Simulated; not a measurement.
## Simulated STM of Rh(110)-(1x2)-H, top site

What would an STM show on Rh(110)-(1x2)-H, top site at several biases?

Method: plane-wave DFT, PBEsol, built-in PAW, in the first sound run; inputs show where later runs differ.

Report form: the programs' logs are mostly left out.

## (1) The structure

The cell holds 11 atoms: 10 Rh and 1 H. Its edges and angles: a = 7.600 Å, b = 2.687 Å, c = 24.138 Å, α = 90.0°, β = 90.0°, γ = 90.0°. Vacuum lies along c.

## (2) Relaxation

The structure is relaxed first, because levels and dipoles at a surface follow the positions of the outer atoms.

File input.yaml:

```yaml
crystal:
  lattice:
    - [7.6, 0.0, 0.0]
    - [0.0, 2.6870057685, 0.0]
    - [0.0, 0.0, 24.1382722887]
  atoms:
    - { symbol: Rh, position: [0.0, 0.0, 0.3521378787] }
    - { symbol: Rh, position: [0.5, 0.0, 0.3521378787] }
    - { symbol: Rh, position: [0.25, 0.5, 0.4077964971] }
    - { symbol: Rh, position: [0.75, 0.5, 0.4077964971] }
    - { symbol: Rh, position: [0.0, 0.0, 0.4634551154] }
    - { symbol: Rh, position: [0.5, 0.0, 0.4634551154] }
    - { symbol: Rh, position: [0.25, 0.5, 0.5191137337] }
    - { symbol: Rh, position: [0.75, 0.5, 0.5191137337] }
    - { symbol: Rh, position: [0.0, 0.0, 0.574772352] }
    - { symbol: Rh, position: [0.5, 0.0, 0.574772352] }
    - { symbol: H, position: [0.0, 0.0, 0.6478621213] }
kpoints:
  mp_grid: { grid: [4, 10, 1] }
hamiltonian:
  xc: pbesol
scf:
  occupations: { method: fermi_dirac, width: 0.1 }
  convergence: { dr2_threshold: 1.0e-08 }
efield:
  axis: 3
  dipole_correction: true
  ramp_position: 0.97
  ramp_width: 0.06
relax:
  f_tol: 0.015
  max_steps: 90
  constraints: [{ sites: [0, 1, 2, 3] }]
output:
  write_potential: true
  write_density: true
  volumetric_format: npy
```

Launch:

```console
> dft run input.yaml --threads 4 --pin off --max-ram 6144MiB --backend cpu --events-out ev --progress --plain --runs-dir out
```

Elapsed: 2.2 min, on 4 threads of Arm Neoverse V2, shared host; peak memory 1.5 GiB.

The steps of the relaxation:

| step | energy less that of the first step (eV) | largest force component (eV/Å) |
| --- | --- | --- |
| 1 | 0.0000 | 1.7766 |
| 2 | -0.3776 | 0.5487 |
| 3 | -0.4180 | 0.2363 |
| 4 | -0.4207 | 0.1189 |
| 5 | -0.4238 | 0.0205 |
| 6 | -0.4238 | 0.0026 |

Forces are held to the 4 operations that the run works with; a distortion that breaks them can't arise in this run.

The atoms that moved most (Å):

```csv
atom,dx,dy,dz,length
H11,0.000,0.000,-0.262,0.262
Rh10,0.000,0.000,-0.207,0.207
Rh5,0.000,0.000,-0.111,0.111
Rh9,0.000,0.000,-0.070,0.070
Rh6,0.000,0.000,-0.067,0.067
Rh8,0.048,0.000,0.027,0.055
Rh7,-0.048,0.000,0.027,0.055
```

Numbers from this step:

| Item | Value |
| --- | --- |
| energy at zero smearing | -63395.6662 eV |
| work function, upper face | 5.300 eV |
| work function, lower face | 4.710 eV |
| dipole along the normal | -0.06660 e·Å |
| step between the vacuum levels | 0.5902 eV |

The relaxation took 6 steps and lowered the energy by 0.42 eV; the largest force on the free atoms ends at 0.0026 eV/Å.

The work function of the upper face is 5.30 eV.

## (3) Band densities for the images

This step: plane-wave DFT, PBEsol, built-in PAW; Tersoff-Hamann images.

In the Tersoff-Hamann model the current follows the density of the states between the Fermi level and the bias, at the tip's place. That density is a faint tail, so the mesh is dense, empty bands are added and converged tightly, and narrow windows give the spectrum.

File input.yaml:

```yaml
crystal:
  lattice:
    - [7.6, 0.0, 0.0]
    - [0.0, 2.6870057685, 0.0]
    - [0.0, 0.0, 24.1382722887]
  atoms:
    - { symbol: Rh, position: [0.0, 0.0, 0.3521378787] }
    - { symbol: Rh, position: [0.5, 0.0, 0.3521378787] }
    - { symbol: Rh, position: [0.25, 0.5, 0.4077964971] }
    - { symbol: Rh, position: [0.75, 0.5, 0.4077964971] }
    - { symbol: Rh, position: [0.0, 0.0, 0.4588757428] }
    - { symbol: Rh, position: [0.5, 0.0, 0.4606689469] }
    - { symbol: Rh, position: [0.2436572436, 0.5, 0.5202398217] }
    - { symbol: Rh, position: [0.7563427564, 0.5, 0.5202398217] }
    - { symbol: Rh, position: [0.0, 0.0, 0.5718765194] }
    - { symbol: Rh, position: [0.5, 0.0, 0.5662152326] }
    - { symbol: H, position: [0.0, 0.0, 0.636997578] }
kpoints:
  mp_grid: { grid: [8, 22, 1] }
hamiltonian:
  xc: pbesol
scf:
  occupations: { method: fermi_dirac, width: 0.05 }
  convergence: { dr2_threshold: 1.0e-09 }
  n_extra_bands: 23
efield:
  axis: 3
  dipole_correction: true
  ramp_position: 0.97
  ramp_width: 0.06
output:
  band_densities:
    - { e_range: [-0.1, 0] }
    - { e_range: [-0.5, 0] }
    - { e_range: [-1.0, 0] }
    - { e_range: [0, 0.1] }
    - { e_range: [0, 0.5] }
    - { e_range: [0, 1.0] }
    - { e_range: [-2.0, -1.8] }
    - { e_range: [-1.8, -1.6] }
    - { e_range: [-1.6, -1.4] }
    - { e_range: [-1.4, -1.2] }
    - { e_range: [-1.2, -1.0] }
    - { e_range: [-1.0, -0.8] }
    - { e_range: [-0.8, -0.6] }
    - { e_range: [-0.6, -0.4] }
    - { e_range: [-0.4, -0.2] }
    - { e_range: [-0.2, 0.0] }
    - { e_range: [0.0, 0.2] }
    - { e_range: [0.2, 0.4] }
    - { e_range: [0.4, 0.6] }
    - { e_range: [0.6, 0.8] }
    - { e_range: [0.8, 1.0] }
    - { e_range: [1.0, 1.2] }
    - { e_range: [1.2, 1.4] }
    - { e_range: [1.4, 1.6] }
    - { e_range: [1.6, 1.8] }
    - { e_range: [1.8, 2.0] }
  band_residual_tolerance: 0.0001
  dos: { projected: true, e_range: [-5, 4] }
  write_potential: true
  write_density: true
  volumetric_format: npy
basis:
  ecutwfc: "600 eV"
```

Wall time 4.7 min (4 threads); peak memory 5.7 GiB; 19 min of CPU time.

This step gave:

| Property | Result |
| --- | --- |
| energy at zero smearing | -63395.6494 eV |
| work function, upper face | 5.308 eV |
| work function, lower face | 4.714 eV |
| dipole along the normal | -0.06703 e·Å |
| decay constant at -0.1 V | 1.389 Å⁻¹ |
| decay constant at -0.5 V | 1.341 Å⁻¹ |
| decay constant at -1 V | 1.356 Å⁻¹ |
| decay constant at +0.1 V | 1.275 Å⁻¹ |
| decay constant at +0.5 V | 1.206 Å⁻¹ |
| decay constant at +1 V | 1.197 Å⁻¹ |
| step between the vacuum levels | 0.5940 eV |

Tip height over the top atom over a1 and a2. Constant current at the density 1.723e-08 e/Å^3, sample bias +0.1 V.

Values in Å, 12 rows by 16 columns, each cell a mean:
```
4.72 4.70 4.64 4.55 4.44 4.32 4.23 4.17 4.16 4.21 4.30 4.42 4.52 4.62 4.69 4.72
4.72 4.69 4.64 4.54 4.44 4.32 4.23 4.17 4.16 4.21 4.30 4.41 4.52 4.62 4.68 4.71
4.71 4.69 4.63 4.54 4.44 4.32 4.22 4.17 4.16 4.21 4.29 4.41 4.51 4.61 4.68 4.71
4.70 4.68 4.63 4.53 4.43 4.32 4.22 4.17 4.16 4.20 4.29 4.41 4.51 4.61 4.67 4.70
4.70 4.68 4.62 4.53 4.43 4.32 4.22 4.17 4.16 4.20 4.29 4.41 4.51 4.60 4.67 4.70
4.70 4.68 4.62 4.53 4.43 4.31 4.22 4.17 4.16 4.20 4.29 4.40 4.50 4.60 4.66 4.69
4.70 4.68 4.62 4.53 4.43 4.32 4.22 4.17 4.16 4.20 4.29 4.40 4.50 4.60 4.67 4.70
4.70 4.68 4.62 4.53 4.43 4.32 4.22 4.17 4.16 4.20 4.29 4.41 4.51 4.61 4.67 4.70
4.71 4.69 4.63 4.54 4.44 4.32 4.22 4.17 4.16 4.21 4.29 4.41 4.51 4.61 4.67 4.71
4.71 4.69 4.63 4.54 4.44 4.32 4.22 4.17 4.16 4.21 4.29 4.41 4.52 4.62 4.68 4.71
4.72 4.70 4.64 4.54 4.44 4.32 4.23 4.17 4.16 4.21 4.30 4.42 4.52 4.62 4.68 4.72
4.72 4.70 4.64 4.55 4.44 4.32 4.23 4.17 4.16 4.21 4.30 4.42 4.52 4.62 4.69 4.72
```
Columns: a1 from 0 to 0.984; rows upwards: a2 from 0 to 0.958.

Tip height over the top atom over a1 and a2. Constant current at the density 4.452e-07 e/Å^3, sample bias -0.1 V.

Ten even steps from '_' (2.77 Å) to '@' (3.29 Å):
```
@@@@%%##++--..________________..::==**%%@@@@
@@@@%%##++--..________________..::==**%%@@@@
@@@@%%##++--..__________________::==**%%@@@@
@@@@%%**==::..__________________::==**##%%@@
@@%%##**==::..__________________::==++##%%@@
%%%%##**==::..__________________..--++##%%%%
%%%%##++==::____________________..--++**##%%
%%##**++--::____________________..--++**##%%
####**++--..____________________..::==**####
####**++--..____________________..::==++**##
##****==--..____________________..::==++**##
##****==--..____________________..::==++**##
##****==--..____________________..::==++**##
####**++--..____________________..::==++**##
####**++--..____________________..::==**####
%%##**++--::____________________..--++**##%%
%%%%##++==::____________________..--++**##%%
%%%%##**==::..__________________..--++##%%%%
@@%%##**==::..__________________::==++##%%@@
@@@@%%**==::..__________________::==**##%%@@
@@@@%%##++--..__________________::==**%%@@@@
@@@@%%##++--..________________..::==**%%@@@@
@@@@%%##++--..________________..::==**%%@@@@
@@@@%%##++--..________________..::==**%%@@@@
```
Columns: a1 from 0 to 0.984; rows upwards: a2 from 0 to 0.958.

Tip height over the top atom over a1 and a2. Constant current at the density 3.282e-06 e/Å^3, sample bias -1 V.

Ten even steps from '0' (2.78 Å) to '9' (3.27 Å):
```
9987531001111001246899
9987531001111001246899
9986521001111001246899
9986421001111000246799
9986421000111000236789
9876420000111000135789
8876420000111000135788
8875420000110000135788
8875310000110000135678
8875310000110000135678
8775310000110000124678
8765310000110000124678
8775310000110000124678
8875310000110000135678
8875310000110000135678
8875420000110000135788
8876420000111000135788
9876420000111000135789
9986421000111000236789
9986421001111000246799
9986521001111001246899
9987531001111001246899
9987531001111001246899
9987531001111001246899
```
Columns: a1 from 0 to 0.984; rows upwards: a2 from 0 to 0.958.

Tip height over the top atom over a1 and a2. Constant current at the density 5.565e-08 e/Å^3, sample bias -1 V.

Values in Å, 12 rows by 16 columns, each cell a mean:
```
4.68 4.65 4.60 4.51 4.43 4.38 4.36 4.36 4.36 4.36 4.37 4.42 4.49 4.58 4.64 4.68
4.67 4.65 4.59 4.51 4.43 4.38 4.36 4.36 4.36 4.36 4.37 4.42 4.49 4.57 4.64 4.67
4.67 4.64 4.59 4.50 4.43 4.37 4.36 4.36 4.36 4.36 4.37 4.41 4.48 4.57 4.63 4.66
4.66 4.64 4.58 4.49 4.42 4.37 4.36 4.36 4.36 4.36 4.36 4.41 4.47 4.56 4.63 4.66
4.65 4.63 4.57 4.49 4.42 4.37 4.36 4.36 4.36 4.36 4.36 4.40 4.47 4.56 4.62 4.65
4.65 4.63 4.57 4.49 4.42 4.37 4.35 4.36 4.36 4.35 4.36 4.40 4.47 4.55 4.62 4.65
4.65 4.63 4.57 4.49 4.42 4.37 4.35 4.36 4.36 4.35 4.36 4.40 4.47 4.55 4.62 4.65
4.66 4.63 4.58 4.49 4.42 4.37 4.36 4.36 4.36 4.36 4.36 4.40 4.47 4.56 4.62 4.65
4.66 4.64 4.58 4.50 4.42 4.37 4.36 4.36 4.36 4.36 4.37 4.41 4.48 4.56 4.63 4.66
4.67 4.65 4.59 4.50 4.43 4.38 4.36 4.36 4.36 4.36 4.37 4.41 4.48 4.57 4.64 4.67
4.68 4.65 4.59 4.51 4.43 4.38 4.36 4.36 4.36 4.36 4.37 4.42 4.49 4.58 4.64 4.67
4.68 4.65 4.60 4.51 4.43 4.38 4.36 4.36 4.36 4.36 4.37 4.42 4.49 4.58 4.64 4.68
```
Columns: a1 from 0 to 0.984; rows upwards: a2 from 0 to 0.958.

Density over a1 and a2. Constant height 4.5 Å over the top atom, sample bias +1 V.

Ten even steps from '_' (2.74 × 1e-7 e/Å³) to '@' (3.76 × 1e-7 e/Å³):
```
@@@@##++--..________......______..::==##%%@@
@@@@##++--..________....________..::==**%%@@
@@@@##++--..________....________..::==**%%@@
@@@@##++--..________....________..::==**%%@@
@@%%##++--..________....________..::==**%%@@
@@%%##++--..________....________..::==**%%@@
@@%%##++--..________....__________::==**%%@@
@@%%**==::..__________..__________::==**%%%%
%%%%**==::..__________..__________::==**##%%
%%%%**==::..______________________::==**##%%
%%%%**==::..______________________::==**##%%
%%%%**==::..______________________::==**##%%
%%%%**==::..______________________::==**##%%
%%%%**==::..______________________::==**##%%
%%%%**==::..__________..__________::==**##%%
@@%%**==::..__________..__________::==**%%%%
@@%%##++--..________....__________::==**%%@@
@@%%##++--..________....________..::==**%%@@
@@%%##++--..________....________..::==**%%@@
@@@@##++--..________....________..::==**%%@@
@@@@##++--..________....________..::==**%%@@
@@@@##++--..________....________..::==**%%@@
@@@@##++--..________......______..::==##%%@@
@@@@##++--..________......______..::==##%%@@
```
Columns: a1 from 0 to 0.984; rows upwards: a2 from 0 to 0.958.

Table of local density of states 4 A over the top atom by energy, zero at the Fermi level; values in e/(Å³ eV):

```csv
energy (eV),mean over the cell,over H (atom 11),over Rh (atom 9)
-1.90,2.1e-7,4.4e-7,4.4e-7
-1.70,1.3e-7,2.3e-7,2.3e-7
-1.50,9.7e-8,2.1e-7,2.1e-7
-1.30,1.5e-7,3.4e-7,3.4e-7
-1.10,9.0e-8,1.6e-7,1.6e-7
-0.90,1.4e-7,2.0e-7,2.0e-7
-0.70,1.8e-7,3.3e-7,3.3e-7
-0.50,2.3e-7,3.5e-7,3.5e-7
-0.30,2.0e-7,4.4e-7,4.4e-7
-0.10,3.3e-7,6.0e-7,6.0e-7
-0.05,2.7e-7,5.1e-7,5.1e-7
0.05,6.1e-7,1.2e-6,1.2e-6
0.10,5.2e-7,9.6e-7,9.6e-7
0.30,7.0e-7,1.1e-6,1.1e-6
0.50,1.4e-6,1.6e-6,1.6e-6
0.70,1.6e-6,1.9e-6,1.9e-6
0.90,8.1e-7,1.0e-6,1.0e-6
1.10,1.1e-6,1.4e-6,1.4e-6
1.30,8.8e-7,1.7e-6,1.7e-6
1.50,1.1e-6,1.8e-6,1.8e-6
1.70,1.9e-6,4.9e-6,4.9e-6
1.90,4.6e-6,1.0e-5,1.0e-5
```

States from -0.1 to 0 eV. Planar mean of the window's density against height over the top atom:

```csv
height over the top atom (Å),planar mean of the window's density (e/Å³)
1.50,3.0e-5
1.75,1.5e-5
2.00,7.4e-6
2.25,3.7e-6
2.50,1.8e-6
2.75,9.0e-7
3.00,4.5e-7
3.25,2.2e-7
3.50,1.1e-7
3.75,5.5e-8
4.00,2.7e-8
4.25,1.4e-8
4.50,6.8e-9
4.75,3.4e-9
5.00,1.7e-9
5.25,8.7e-10
5.50,4.4e-10
5.75,2.3e-10
6.00,1.2e-10
6.25,6.1e-11
6.50,3.3e-11
6.75,1.9e-11
7.00,1.2e-11
```

Projected DOS per atom over height of the atomic layer and energy from the Fermi level. Layers: Rh2 Rh2 Rh2 Rh2 Rh2 H from below.

Ten even steps from '0' (0.08 states/eV) to '9' (2.42 states/eV), each cell a mean:
```
000000
000000
000000
000001
000000
000000
000000
223330
777660
975770
864670
856550
856570
934380
754570
967770
777660
555660
683770
354671
364540
267640
```
Columns: height of the atomic layer (Å) from 8.5 to 15.4 (not evenly spaced); rows upwards: energy from the Fermi level (eV) from -4.97 to 3.92.

Band density in the ca plane at fractional y = 0.000, with atoms of Rh and H within 0.2 Å of it.

Ten steps, logarithmic in the rise over the least value, from '0' (0.00 Å⁻³) to '9' (0.25 Å⁻³), each cell a mean:
```
13578997414687542369874332100000000000000000
12457775202475321257764321000000000000000000
01234431001233110023443210000000000000000000
01112100110011001101121100000000000000000000
00011001111000001110000000000000000000000000
00011101111000011110111000000000000000000000
00122110000111110011232100000000000000000000
01245443101344310244553100000000000000000000
01367686202566411588874200000000000000000000
01357886213677521479853100000000000000000000
01368886203576421589874200000000000000000000
01356564102465310466664200000000000000000000
01233221000233210122342100000000000000000000
00111100010001111001111000000000000000000000
00011001111000001110000000000000000000000000
00111100111000001100111000000000000000000000
01223210000122111012332110000000000000000000
12345653101354210145554211000000000000000000
12468886313576432368875322100000000000000000
13579998415888743248863343100000000000000000
```
Columns run along c (16.0 Å, from fractional 0.27 to 0.94 of the cell), rows up along a (7.6 Å). Atoms in or near the plane, at fractional coordinates: Rh at (0.35, 0.00), Rh at (0.35, 0.50), Rh at (0.46, 0.00), Rh at (0.46, 0.50), Rh at (0.57, 0.00), Rh at (0.57, 0.50), H at (0.64, 0.00).

Band density in the ca plane at fractional y = 0.000, with atoms of Rh and H within 0.2 Å of it.

Values in Å⁻³, 11 rows by 16 columns, each cell a mean:
```
0.02 0.34 0.37 0.02 0.23 0.06 0.13 0.48 0.05 0.01 0.00 0.00 0.00 0.00 0.00 0.00
0.01 0.05 0.03 0.01 0.03 0.01 0.01 0.06 0.02 0.00 0.00 0.00 0.00 0.00 0.00 0.00
0.00 0.01 0.01 0.01 0.01 0.01 0.01 0.01 0.00 0.00 0.00 0.00 0.00 0.00 0.00 0.00
0.01 0.03 0.01 0.01 0.01 0.01 0.01 0.03 0.01 0.00 0.00 0.00 0.00 0.00 0.00 0.00
0.01 0.22 0.23 0.01 0.15 0.04 0.18 0.30 0.03 0.00 0.00 0.00 0.00 0.00 0.00 0.00
0.02 0.34 0.41 0.02 0.24 0.05 0.25 0.48 0.03 0.00 0.00 0.00 0.00 0.00 0.00 0.00
0.01 0.14 0.12 0.01 0.09 0.02 0.10 0.17 0.02 0.00 0.00 0.00 0.00 0.00 0.00 0.00
0.00 0.02 0.01 0.01 0.01 0.01 0.01 0.01 0.01 0.00 0.00 0.00 0.00 0.00 0.00 0.00
0.00 0.01 0.01 0.01 0.01 0.01 0.01 0.01 0.01 0.00 0.00 0.00 0.00 0.00 0.00 0.00
0.01 0.10 0.08 0.01 0.07 0.02 0.04 0.13 0.03 0.00 0.00 0.00 0.00 0.00 0.00 0.00
0.03 0.41 0.47 0.04 0.31 0.08 0.11 0.51 0.05 0.01 0.00 0.00 0.00 0.00 0.00 0.00
```
Columns run along c (16.0 Å, from fractional 0.27 to 0.94 of the cell), rows up along a (7.6 Å). Atoms in or near the plane, at fractional coordinates: Rh at (0.35, 0.00), Rh at (0.35, 0.50), Rh at (0.46, 0.00), Rh at (0.46, 0.50), Rh at (0.57, 0.00), Rh at (0.57, 0.50), H at (0.64, 0.00).

Band density in the ca plane at fractional y = 0.000, with atoms of Rh and H within 0.2 Å of it.

Ten steps, logarithmic in the rise over the least value, from '0' (0.0 Å⁻³) to '9' (1.4 Å⁻³), each cell a mean:
```
12478997314787642379974332100000000000000000
12357775213676421257775321000000000000000000
01234442112343211124443210000000000000000000
01122211111111111111222100000000000000000000
00111111222100122111111000000000000000000000
00111111122111122111111000000000000000000000
01223321111222211122332100000000000000000000
01346664102455310356653200000000000000000000
12468986313677522588874210000000000000000000
12468997423687522589974210000000000000000000
12468997313687522589974210000000000000000000
02357775213566421477764210000000000000000000
01234442101333210234443100000000000000000000
00122211111111111112221100000000000000000000
00111111222100122111111000000000000000000000
00111111121111122111111100000000000000000000
01233321111232211112332110000000000000000000
01356664112465321145654211000000000000000000
12468886314687532378875322100000000000000000
12478997315798642258963343100000000000000000
```
Columns run along c (16.0 Å, from fractional 0.27 to 0.94 of the cell), rows up along a (7.6 Å). Atoms in or near the plane, at fractional coordinates: Rh at (0.35, 0.00), Rh at (0.35, 0.50), Rh at (0.46, 0.00), Rh at (0.46, 0.50), Rh at (0.57, 0.00), Rh at (0.57, 0.50), H at (0.64, 0.00).

By hand: a state at energy E under a flat barrier decays with κ = 0.512 √(barrier in eV) Å⁻¹. For the window at +0.1 V the mean barrier is 5.31 − (+0.05) = 5.26 eV, so κ = 1.17 Å⁻¹ for states at the zone centre; the fit gives 1.28 Å⁻¹. It is larger, as for states with momentum along the surface, which decay faster.

Over the biases and setpoints the corrugation runs from 0.13 to 0.73 Å.

[end of part 1 of 2]

[Logs are printed without paths, hosts, clocks, repeated set-up lines and the standing remarks that a program may print on its own settings, such as how far it seeks lower states.]

[Hosts, paths, dates, database ids (printed as entryN), source tags and the programs' standing remarks are cut or masked in the printed files.]
